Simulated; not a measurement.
## SrBeBrN (built on the sites of a database entry of Sr2BrN): following an unstable mode

Aim: this structure of SrBeBrN (built on the sites of a database entry of Sr2BrN) is to be tested for unstable modes, and one is followed downhill.

Program: an electronic-structure code. Level of theory: DFT PBEsol, scalar-relativistic, plane waves, PAW. Results are calculated unless marked as measured.

This is a report of a sequence of runs, with most program output left out.

The structure was built from a prototype and need not be the compound's stable phase.

## 1. Set-up

Symmetry: R3m, No. 160, trigonal system. The conventional cell has a = 3.376 Å, b = 3.376 Å, c = 19.809 Å, α = 90.00°, β = 90.00°, γ = 120.00°. Sr has 3 N at 2.50 Å and 3 Be at 2.89 Å and 3 Br at 3.01 Å nearest. Nearest to Be lie 3 N at 2.03 Å. Br has 3 Be at 2.92 Å and 3 Sr at 3.01 Å nearest. Nearest to N lie 3 Be at 2.03 Å and 3 Sr at 2.50 Å. Farther neighbours and most contacts between anions are not listed.

## 2. Phonons on a q mesh

The cell comes from relaxations at this level that are not shown. Stability and thermal properties need the whole zone. Linear response on a 3×3×3 q mesh gives force constants as far as a supercell of that size would, and the tensors from the zone-centre run are typed in so that the long-range dipole term is interpolated apart.

Contents of input.yaml:

```yaml
crystal:
  lattice:
    - [1.6880408767, 0.9745891326, 6.6031550271]
    - [-1.6880408767, 0.9745891326, 6.6031550271]
    - [0.0, -1.949183431, 6.6031542647]
  atoms:
    - { symbol: Sr, position: [0.2261144298, 0.2261144298, 0.2261144298] }
    - { symbol: Be, position: [0.7852056355, 0.7852056355, 0.7852056355] }
    - { symbol: Br, position: [0.0084713739, 0.0084713739, 0.0084713739] }
    - { symbol: "N", position: [0.4802085609, 0.4802085609, 0.4802085609] }
kpoints:
  mp_grid: { grid: [9, 9, 9] }
hamiltonian:
  xc: pbesol
scf:
  occupations: { method: fixed }
output:
  eigenvalues: true
phonons:
  method: dfpt
  qmesh: [3, 3, 3]
  temperatures: { t_max: 1000, t_step: 50 }
  qpath:
    path:
      - [[0.0, 0.0, 0.0], [-0.5, -0.5, -0.5], [-0.5, -0.18118947, -0.81881053]]
      - [[-0.18118947, 0.18118947, -0.5], [0.0, 0.0, -0.5], [0.0, 0.0, 0.0], [0.0, 0.34059473, -0.34059473]]
      - [[-0.34059473, 0.0, -0.65940527], [-0.5, 0.0, -0.5], [0.0, 0.0, 0.0]]
    npoints: 10
  non_analytic_term:
    high_frequency_dielectric_tensor: [[6.2042, 0.0, 0.0], [0.0, 6.2042, 0.0], [0.0, 0.0, 6.481]]
    born_effective_charges:
      - { species: Sr, tensor: [[2.2814, 0.0, 0.0], [0.0, 2.2814, 0.0], [0.0, 0.0, 2.7287]] }
      - { species: Be, tensor: [[2.14, 0.0, 0.0], [0.0, 2.14, 0.0], [0.0, 0.0, 2.0095]] }
      - { species: Br, tensor: [[-1.3147, 0.0, 0.0], [0.0, -1.3147, 0.0], [0.0, 0.0, -2.1845]] }
      - { species: "N", tensor: [[-3.1068, 0.0, 0.0], [0.0, -3.1068, 0.0], [0.0, 0.0, -2.5537]] }
    source: "zone-centre run at this cell"
```

Started as:

```console
$ dft run input.yaml --threads 8 --pin off --max-ram 14336MiB --backend cpu --events-out ev --progress --plain --runs-dir out
```

Wall time 7.5 min (8 threads of Arm Neoverse V2, shared host); peak memory 2.2 GiB.

Numbers from this step:

- gap on the k-mesh: 1.717 eV
- volume per atom: 16.29 Å³
- sum-rule residual before enforcement: 4.71e-4 eV/Å²
- lowest frequency on the path: -256.2 cm⁻¹
- point group: 3m
- highest frequency on the path or at a solved wavevector: 654.4 cm⁻¹
- highest optical mode at the zone centre (no LO-TO term): 576.5 cm⁻¹
- lowest optical zone-centre mode: 48.83 cm⁻¹
- lowest mode on the q mesh (acoustic modes at Γ apart): -256.2 cm⁻¹

Frequencies (cm⁻¹) solved at each irreducible wavevector; negative means imaginary. Frequencies by wavevector, by row:

```
q in reciprocal lattice units  star  mode 1  mode 2  mode 3  mode 4  mode 10  mode 11  mode 12
                        0 0 0     1       0       0       0    48.8    301.4    377.4    576.5
                   0 0 0.3333     6  -218.4  -118.2      84      91    379.3      483    536.6
              0 0.3333 0.3333     6  -219.4  -125.9    90.8    92.1    380.5      491    533.8
             0 0.3333 -0.3333     6  -256.2    68.8   129.7   141.3    422.5    489.6    520.7
         0.3333 0.3333 0.3333     2   -48.3   -48.3    74.6    74.6    302.5    390.6      654
        0.3333 0.3333 -0.3333     6  -220.8  -126.4    94.7    96.8    381.1    480.4    533.4
```

Interpolated from a 3×3×3 q mesh, with the LO-TO term (at Γ the limit along the path; where Γ stands inside the path, tables give the limit on arrival). The phonon branches at the labelled points (cm⁻¹):

```
     point  branch 1  branch 2  branch 3  branch 4  branch 9  branch 10  branch 11  branch 12
         Γ         0         0         0        49       301        301        392        653
   halfway       -42       -42        63        69       302        302        391        654
         T       -53       -53        80        80       303        303        390        654
   halfway      -205       -86        77       100       349        367        486        543
        H2      -256        70       127       139       328        422        489        521
jump to H0      -256        70       127       139       328        422        489        521
   halfway      -253       -68        79       130       355        421        471        530
         L      -244      -150        69       102       402        405        450        538
   halfway      -190       -85        79        91       356        366        496        542
         Γ         0         0         0        49       301        377        468        580
   halfway      -214       -68        87        94       359        374        497        535
        S0      -256        69       129       142       328        422        490        521
jump to S2      -256        69       129       142       328        422        490        521
   halfway      -249       -82        83       120       358        422        470        531
         F      -241      -146        90       105       402        405        456        535
   halfway      -191      -100        78        85       358        360        498        544
         Γ         0         0         0        49       301        376        456        589
```

Symmetry leaves 6 wavevectors to solve. The lowest mode among them, the acoustic zeros apart, lies at q = (0, 0.333, -0.333) and is imaginary, 256.2i cm⁻¹, so the energy falls along it.

## 3. The mode frozen in, largest atomic shift 0 Å

The mode followed lies at q = (0, 0.333, -0.333) with frequency 256.2i cm⁻¹, the softest among the wavevectors solved. At small amplitude the distorted cell has space group no. 8 by a symmetry search on the positions. The undistorted cell that holds it gives the zero of energy on the same k mesh.

System of this step: SrBeBrN (built on the sites of a database entry of Sr2BrN). It takes space group R3m (No. 160, trigonal). Conventional cell: a = 3.376 Å, b = 3.376 Å, c = 19.809 Å, α = 90.00°, β = 90.00°, γ = 120.00°. Nearest to Sr lie 3 N at 2.50 Å and 3 Be at 2.89 Å and 3 Br at 3.01 Å. Nearest to Be lie 3 N at 2.03 Å. Nearest to Br lie 3 Be at 2.92 Å and 3 Sr at 3.01 Å. Nearest to N lie 3 Be at 2.03 Å and 3 Sr at 2.50 Å. Farther neighbours and most contacts between anions are not listed.

Contents of input.yaml:

```yaml
crystal:
  lattice:
    - [5.06412263, 2.9237725636, 7.625e-07]
    - [0.0, 5.8475451273, 1.5249e-06]
    - [1.6880408767, 0.9745891326, 6.6031550271]
  atoms:
    - { symbol: Sr, position: [0.7738855702, 0.0, 0.6783432893] }
    - { symbol: Sr, position: [0.1072189036, 0.3333333333, 0.6783432893] }
    - { symbol: Sr, position: [0.4405522369, 0.6666666667, 0.6783432893] }
    - { symbol: Be, position: [0.2147943645, 0.0, 0.3556169066] }
    - { symbol: Be, position: [0.5481276978, 0.3333333333, 0.3556169066] }
    - { symbol: Be, position: [0.8814610311, 0.6666666667, 0.3556169066] }
    - { symbol: Br, position: [0.9915286261, 0.0, 0.0254141217] }
    - { symbol: Br, position: [0.3248619594, 0.3333333333, 0.0254141217] }
    - { symbol: Br, position: [0.6581952928, 0.6666666667, 0.0254141217] }
    - { symbol: "N", position: [0.5197914391, 0.0, 0.4406256827] }
    - { symbol: "N", position: [0.8531247724, 0.3333333333, 0.4406256827] }
    - { symbol: "N", position: [0.1864581058, 0.6666666667, 0.4406256827] }
kpoints:
  mp_grid: { grid: [6, 6, 4] }
hamiltonian:
  xc: pbesol
scf:
  occupations: { method: gaussian, width: 0.02 }
output:
  forces: true
  stress: true
  eigenvalues: true
```

Run time: 4 s. Hardware: 8 threads; peak memory 0.8 GiB.

This step gave:

- pressure: -0.002700 GPa
- gap on the k-mesh: 1.655 eV
- energy from the undistorted cell: 0 meV/atom

At this level the gap is 1.65 eV on the k-mesh of the self-consistent run, which can miss the band edges.

## 4. The mode frozen in, largest atomic shift 0.22 Å

The atoms are moved along the unstable eigenvector, the largest shift by 0.22 Å, with the cell fixed.

Contents of input.yaml:

```yaml
crystal:
  lattice:
    - [5.06412263, 2.9237725636, 7.625e-07]
    - [0.0, 5.8475451273, 1.5249e-06]
    - [1.6880408767, 0.9745891326, 6.6031550271]
  atoms:
    - { symbol: Sr, position: [0.7726458176, 0.000201715, 0.6813588875] }
    - { symbol: Sr, position: [0.1094967764, 0.3333333333, 0.6723118741] }
    - { symbol: Sr, position: [0.4395141993, 0.6664649516, 0.6813588875] }
    - { symbol: Be, position: [0.2143866155, -0.0368230002, 0.3556428311] }
    - { symbol: Be, position: [0.5857675612, 0.3333333333, 0.3555650559] }
    - { symbol: Be, position: [0.844230282, 0.7034896669, 0.3556428311] }
    - { symbol: Br, position: [0.9914437167, 0.0006999022, 0.0256625613] }
    - { symbol: Br, position: [0.3243318569, 0.3333333333, 0.0249172244] }
    - { symbol: Br, position: [0.6588102855, 0.6659667645, 0.0256625613] }
    - { symbol: "N", position: [0.5372699772, -0.0173819846, 0.4405614769] }
    - { symbol: "N", position: [0.8355490433, 0.3333333333, 0.4407540989] }
    - { symbol: "N", position: [0.1865546593, 0.6840486513, 0.4405614769] }
kpoints:
  mp_grid: { grid: [6, 6, 4] }
hamiltonian:
  xc: pbesol
scf:
  occupations: { method: gaussian, width: 0.02 }
output:
  forces: true
  stress: true
  eigenvalues: true
```

The job ended after 4.4 s (8 threads; peak memory 0.81 GiB).

Numbers from this step:

* pressure: 1.769 GPa
* gap on the k-mesh: 1.648 eV
* energy from the undistorted cell: -7.883 meV/atom

The energy, extrapolated to zero smearing, is -7.88 meV/atom against the undistorted cell.

The run ends at a pressure of 1.77 GPa, with forces up to 0.71 eV/Å.

## 5. Energy along the mode, all amplitudes (two of the runs are shown above)

An imaginary frequency means negative curvature, so the energy should fall and then rise again as anharmonic terms take over.

This step gave:

- depth at the lowest point sampled: 7.883 meV/atom
- largest atomic shift at that point: 0.22 Å

The energy from the parent by largest shift of an atom, one sign:

```
largest shift of an atom, one sign (Å)  energy from the parent (meV/atom)
                                 0.000                                  0
                                 0.040                             -0.606
                                 0.080                              -2.23
                                 0.140                              -5.61
                                 0.220                              -7.88
                                 0.320                               8.12
```

Displacement at unit largest shift by atom:

```
atom   x (Å)   y (Å)   z (Å)   size
 Sr1  -0.005   0.002   0.091  0.091
 Sr2   0.006   0.004  -0.181  0.181
 Sr3  -0.001  -0.006   0.091  0.091
 Be4  -0.009  -0.984   0.001  0.984
 Be5   0.866   0.500  -0.002  1.000
 Be6  -0.857   0.484   0.001  0.984
 Br7   0.000   0.019   0.007  0.020
 Br8  -0.016  -0.009  -0.015  0.024
 Br9   0.016  -0.009   0.007  0.020
 N10   0.402  -0.230  -0.002  0.463
 N11  -0.404  -0.233   0.004  0.466
 N12   0.002   0.463  -0.002  0.463
```

The lowest of the steps tried is at 0.22 Å, 7.88 meV/atom below the parent; the bottom of the well need not coincide with a step.

## 6. Relaxation from the frozen mode

Starting from the lowest point found, all atoms and the cell are let go, so that strain and other modes of the same symmetry can join in.

input.yaml: that of step 4 with these lines changed.

```diff
@@ -23,3 +23,3 @@
 scf:
-  occupations: { method: gaussian, width: 0.02 }
+  occupations: { method: fixed }
 output:
@@ -28 +28,6 @@
   eigenvalues: true
+relax:
+  adjacent_minimum: "off"
+  f_tol: 0.002
+  max_steps: 120
+  cell: { stress_tol: 0.03 }
```

Elapsed: 4.4 min, on 8 threads; peak memory 1.1 GiB; 34 min of CPU time.

Relaxation path (22 of 42):

```
step  energy less that of the first step (eV)  largest force component (eV/Å)  pressure (GPa)  volume (Å³)
   1                                   0.0000                          0.7089            1.77       195.54
   3                                  -0.1467                          0.7455           -0.43       202.95
   5                                  -0.2621                          0.4158            0.67       206.74
   7                                  -0.4469                          0.2649           -0.18       215.52
   9                                  -0.7547                          0.6730            0.58       226.60
  11                                  -1.2747                          1.1756           -0.33       238.21
  13                                  -2.2224                          0.6449           -0.77       246.88
  15                                  -2.9757                          0.4502            0.67       253.81
  17                                  -3.5748                          0.2859           -0.21       259.78
  19                                  -4.1314                          0.2118           -0.61       257.09
  21                                  -4.4024                          0.2142            0.14       249.30
  22                                  -4.4441                          0.3959           -0.06       247.43
  24                                  -4.4601                          0.3359            0.37       247.42
  26                                  -4.4856                          0.0150            0.01       248.61
  28                                  -4.4857                          0.0020            0.00       248.62
 30*                                  -4.8156                          0.0159            1.27       248.60
  32                                  -4.8936                          0.0524            0.03       259.19
  34                                  -4.8948                          0.0235            0.01       259.81
  36                                  -4.8948                          0.0047            0.00       259.96
 38*                                  -4.9086                          0.0016            0.02       259.94
  40                                  -4.9085                          0.0061            0.00       260.52
 42*                                  -4.9090                          0.0006            0.00       260.51
```

Relaxation steps marked * repeat the geometry before them on a plane-wave basis chosen anew for their cell, so energy and pressure can jump there. Other such steps can lie between the rows shown. Relaxation step 24 was tried and not accepted.

Forces are held to the 2 operations that the run works with; a distortion that breaks them can't arise in this run.

```
     cell as run  before  after   change
           a (Å)   5.848  7.385  +26.3 %
           b (Å)   5.848  5.991   +2.4 %
           c (Å)   6.885  7.666  +11.3 %
           α (°)   81.86  82.21   +0.4 %
           β (°)   73.55  77.30   +5.1 %
           γ (°)   60.00  51.95  -13.4 %
volume (Å³/atom)   16.29  21.71  +33.2 %
```

The atoms that moved most (Å, as changes of fractional coordinates times the final cell):

```
atom      dx      dy      dz  length
 Be5   1.822   1.052  -1.530   2.601
 Sr2   0.848   0.490  -2.242   2.447
 Br8  -1.143  -0.660  -0.761   1.523
 N11   0.739   0.426  -0.689   1.097
 Be6  -0.459  -0.681   0.670   1.060
 Be4  -0.819  -0.057   0.670   1.060
 N12  -0.140   0.436   0.835   0.952
 N10   0.307  -0.339   0.835   0.952
```

The relaxed structure:

```cif
data_structure
_symmetry_space_group_name_H-M 'P 1'
_symmetry_Int_Tables_number 1
_cell_length_a 7.3847
_cell_length_b 5.9906
_cell_length_c 7.6655
_cell_angle_alpha 82.215
_cell_angle_beta 77.304
_cell_angle_gamma 51.949
_cell_volume 260.51
loop_
_atom_site_label
_atom_site_type_symbol
_atom_site_fract_x
_atom_site_fract_y
_atom_site_fract_z
_atom_site_occupancy
Sr1 Sr 0.77953 0.88002 0.75024 1
Sr2 Sr 0.32371 0.33333 0.37926 1
Sr3 Sr 0.32622 0.78664 0.75024 1
Be4 Be 0.05259 0.03964 0.44033 1
Be5 Be 0.92396 0.33333 0.16503 1
Be6 Be 0.75889 0.62703 0.44033 1
Br7 Br 0.92807 0.97338 0.10010 1
Br8 Br 0.17608 0.33333 0.91464 1
Br9 Br 0.56812 0.69329 0.10010 1
N10 N 0.56660 0.88773 0.55272 1
N11 N 0.97522 0.33333 0.35429 1
N12 N 0.12100 0.77893 0.55272 1
```

This step gave:

* pressure: 1.61e-5 GPa
* gap on the k-mesh: 1.289 eV
* volume per atom: 21.71 Å³

The distorted start has space group Cm; the relaxation ends in Cm.

## 7. Outcome

| Property | Result |
| --- | --- |
| unstable mode of the parent | q = (0, 0.333, -0.333), 256i cm⁻¹ |
| depth at the lowest point sampled | 7.88 meV/atom |
| largest atomic shift at that point | 0.22 Å |
| space group reached (within 0.01 Å) | Cm |
| energy gained over the parent (first relaxation, on the mesh of the frozen mode) | 417 meV/atom |
| volume per atom, phase reached | 21.7 Å³ |
| gap on the k-mesh, phase reached | 1.29 eV |

In words: From this start the structure relaxes into Cm, 417 meV/atom below the parent. At the parent's cell the well is 7.883 meV/atom deep on the steps tried, with its lowest point at a shift of 0.22 Å. Relaxing atoms and cell changes the gain by +409.08 meV/atom against the lowest step (energies at zero smearing). Most of the total comes from this relaxation. The frozen pattern makes up only 14 % of the final shifts of the atoms, so other modes or strain give most of the change. The modes of the phase reached were not computed on this path. Each path keeps the symmetry of its pattern, so a lower phase may lie along a pattern not tried. The program warns that the interpolation holds no quadrupole term, so branches close to Γ can be off in this crystal. The volume moved by more than a tenth on the k mesh of the start, so the energy gain is rough. The starting cell was built on a prototype and not taken from a measurement, so the phase need not exist.

[Logs are printed without paths, hosts, clocks, repeated set-up lines and the standing remarks that a program may print on its own settings, such as how far it seeks lower states.]

[Hosts, paths, dates, database ids (printed as entryN), source tags and the programs' standing remarks are cut or masked in the printed files.]
